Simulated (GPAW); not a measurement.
# Magnetic state of 1 ML Cr on Ta(001), 3 substrate layers from several starts, part 2 of 2

Wanted: the moments of 1 ML Cr on Ta(001), 3 substrate layers and the energy of each order that was tried.

GPAW 26.7.0; PBE; plane waves with GPAW's PAW setups, scalar-relativistic.

So far, largest spin moment in the augmentation sphere (μB): step 2 (run 1 (ferro +)) 2.59; step 3 (run 2 (antiferro q=(0,1/2,0) +-)) 2.74.

## (4) Order 3, typed as antiferro q=(1/2,1/2,0) +-

Another pattern of signs weighs the neighbour shells otherwise.

The cell is doubled to 8 atoms to hold this order. Its mesh is chosen so that both cells sample the same points.

The input, order3.py:

```python
import json
import numpy as np
from ase import Atoms
from ase.parallel import paropen, parprint
from gpaw import GPAW

atoms = Atoms(['Ta', 'Ta', 'Ta', 'Ta', 'Ta', 'Ta', 'Cr', 'Cr'],
    cell=[[6.60512, 0.0, 0.0],
         [3.30256, 3.30256, 0.0],
         [0.0, 0.0, 18.677668]],
    scaled_positions=[[0.0, 0.0, 0.374779],
         [0.5, 0.0, 0.374779],
         [0.0, 0.5, 0.463188],
         [0.5, 0.5, 0.463188],
         [0.0, 0.0, 0.551598],
         [0.5, 0.0, 0.551598],
         [0.0, 0.5, 0.625221],
         [0.5, 0.5, 0.625221]],
    pbc=True,
    magmoms=[0.0, 0.0, 0.0, 0.0, 0.0, 0.0, 2.5, -2.5])
atoms.calc = GPAW(mode={'name': 'pw', 'ecut': 500},
    xc='PBE',
    kpts={'size': (5, 10, 1), 'gamma': True},
    occupations={'name': 'fermi-dirac', 'width': 0.05},
    convergence={'density': 1e-05, 'energy': 1e-05},
    maxiter=250,
    symmetry={'tolerance': 1e-4},
    txt='order3.txt')
e = atoms.get_potential_energy(force_consistent=True)
res = {'free_energy': e, 'energy_sigma0': atoms.get_potential_energy(), 'fermi_energy': atoms.calc.get_fermi_level()}
res['moments'] = atoms.get_magnetic_moments().tolist()
res['total'] = atoms.get_magnetic_moment()
parprint('site moments (muB):', np.round(res['moments'], 3))
parprint(f"total moment: {res['total']:.3f} muB")
parprint(f'free energy: {e:.6f} eV')
atoms.calc.write('order3.gpw')
with paropen('results.json', 'w') as f:
    json.dump(res, f)
```

Command:

```console
$ OMP_NUM_THREADS=1 mpirun -n 4 gpaw python order3.py > order3.log
```

Output:

```text
site moments (muB): [-0.    -0.    -0.027  0.027  0.     0.     2.778 -2.778]
total moment: -0.000 muB
free energy: -70.179557 eV

--- order3.txt ---
Input parameters:
  mode=PW(ecut=500),
  convergence={'density': 1e-05, 'energy': 1e-05},
  kpts=MonkhorstPack(size=(5, 10, 1), gamma=True),
  maxiter=250,
  occupations=Occupations(name='fermi-dirac', width=0.05),
  symmetry=Symmetry(tolerance=0.0001),
[...]
|         38 |         0.332 |     1.000 |         0.332 |     1.000 |
[...]
|         48 |         2.549 |     0.000 |         2.549 |     0.000 |
|         49 |         2.549 |     0.000 |         2.549 |     0.000 |
|         50 |         2.708 |     0.000 |         2.708 |     0.000 |
|        ... |               |           |               |           |
|         57 |         3.867 |     0.000 |         3.865 |     0.000 |

No gap
No difference between direct/indirect transitions

[key lines of the parts left out:]
Free energy:     -70.179557
Converged in 42 steps
dipole moment: (-134.676803, -47.481261, 0.036013)  # |e|*Ang
Fermi level: 1.398
```

Run time: 12 min. Hardware: 4 MPI ranks of Arm Neoverse V1, shared host; peak memory 2.2 GiB.

Spin moment in the augmentation sphere by atom:

```tsv
atom	spin moment in the augmentation sphere (μB)
Ta1	0.00
Ta2	0.00
Ta3	-0.03
Ta4	0.03
Ta5	0.00
Ta6	0.00
Cr7	2.78
Cr8	-2.78
```

Numbers from this step:

| Quantity | Value |
| --- | --- |
| magnetization | 0 μB |
| final state | antiferromagnetic |

It lies 86.2 meV a seeded atom over the first start, and its largest moment is 2.78 μB against 2.59 μB.

## (5) Order 4, typed as no spin polarisation

This run holds no moments, which gives a state to set the others against.

The input, nospin.py:

```python
import json
import numpy as np
from ase import Atoms
from ase.parallel import paropen, parprint
from gpaw import GPAW

atoms = Atoms(['Ta', 'Ta', 'Ta', 'Cr'],
    cell=[[3.30256, 0.0, 0.0],
         [0.0, 3.30256, 0.0],
         [0.0, 0.0, 18.677668]],
    scaled_positions=[[0.0, 0.0, 0.374779],
         [0.5, 0.5, 0.463188],
         [0.0, 0.0, 0.551598],
         [0.5, 0.5, 0.625221]],
    pbc=True)
atoms.calc = GPAW(mode={'name': 'pw', 'ecut': 500},
    xc='PBE',
    kpts={'size': (10, 10, 1), 'gamma': True},
    occupations={'name': 'fermi-dirac', 'width': 0.05},
    convergence={'density': 1e-05, 'energy': 1e-05},
    maxiter=250,
    symmetry={'tolerance': 1e-4},
    txt='nospin.txt')
e = atoms.get_potential_energy(force_consistent=True)
res = {'free_energy': e, 'energy_sigma0': atoms.get_potential_energy(), 'fermi_energy': atoms.calc.get_fermi_level()}
parprint(f'free energy: {e:.6f} eV')
atoms.calc.write('nospin.gpw')
with paropen('results.json', 'w') as f:
    json.dump(res, f)
```

Command:

```console
$ OMP_NUM_THREADS=1 mpirun -n 4 gpaw python nospin.py > nospin.log
```

Output:

```text
free energy: -34.603896 eV

--- nospin.txt ---
Input parameters:
  mode=PW(ecut=500),
  convergence={'density': 1e-05, 'energy': 1e-05},
  kpts=MonkhorstPack(size=(10, 10, 1), gamma=True),
  maxiter=250,
  occupations=Occupations(name='fermi-dirac', width=0.05),
  symmetry=Symmetry(tolerance=0.0001),
  xc=XC(name='PBE')

Diagonalizing LCAO Hamiltonian
Converting LCAO to pw mode
   .-------.
  /|       |
 * |       |
[...]
|        ... |               |           |
|         12 |        -5.788 |     2.000 |
|         13 |        -3.491 |     2.000 |
|         14 |        -2.156 |     2.000 |
|         15 |        -2.071 |     2.000 |
[...]
|         25 |         1.815 |     0.001 |
|         26 |         2.660 |     0.000 |
|         27 |         2.795 |     0.000 |
|        ... |               |           |
|         30 |         4.668 |     0.000 |

No gap
No difference between direct/indirect transitions

[key lines of the parts left out:]
Free energy:     -34.603896
Converged in 21 steps
dipole moment: (-23.745820, -23.745820, 0.037602)  # |e|*Ang
Fermi level: 1.407
```

The job ended after 39 s (4 MPI ranks; peak memory 0.89 GiB; 2.6 min of CPU time).

Read from the output:

```
final state : non-magnetic (no spin polarisation)
```

It lies 572 meV a seeded atom over the first start.

## (6) The states side by side

These are free energies at a smearing of 0.05 eV, so its entropy term is in the differences. They are divided by the number of seeded atoms, so that cells of unlike size compare. Wavevectors q in the names are fractions of the reciprocal vectors of the first run's cell.

Orders:

```tsv
start	final state	typed order kept	energy over the lowest (meV a seeded atom)	largest site moment (μB)	net moment (μB a primitive cell)	mesh matched	CPU time (s)
ferro +	ferromagnetic	yes	0	2.593	2.73	yes	401.2
antiferro q=(0,1/2,0) +-	antiferromagnetic	yes	43.77	2.744	0	yes	1335
antiferro q=(1/2,1/2,0) +-	antiferromagnetic	yes	86.19	2.778	1.15e-4	yes	2977
no spin polarisation	non-magnetic	-	572.1	0	0	yes	157.4
```

## (7) Results

```json
{"lowest state found": "ferromagnetic (typed ferro +)", "largest site moment": "2.59 μB", "next state": "antiferromagnetic, 43.8 meV a seeded atom higher", "energy gained by spin polarisation": "572 meV a seeded atom"}
```

In words: The lowest state found is ferromagnetic, reached from the start ferro +, with moments up to 2.59 μB. The next state costs 44 meV a seeded atom. Only 4 starts are shown; other collinear patterns, canted and longer-period orders are not.

[Logs and program files are shortened in this print: banners, set-up blocks, solver, clock and traceback lines can be left out without a mark of their own.]

[Logs are printed without paths, hosts, clocks, repeated set-up lines and the standing remarks that a program may print on its own settings, such as how far it seeks lower states.]

[Hosts, paths, dates, database ids (printed as entryN), source tags and the programs' standing remarks are cut or masked in the printed files.]

[Where a cell is said to come from a database of computed structures, the database is the Materials Project.]
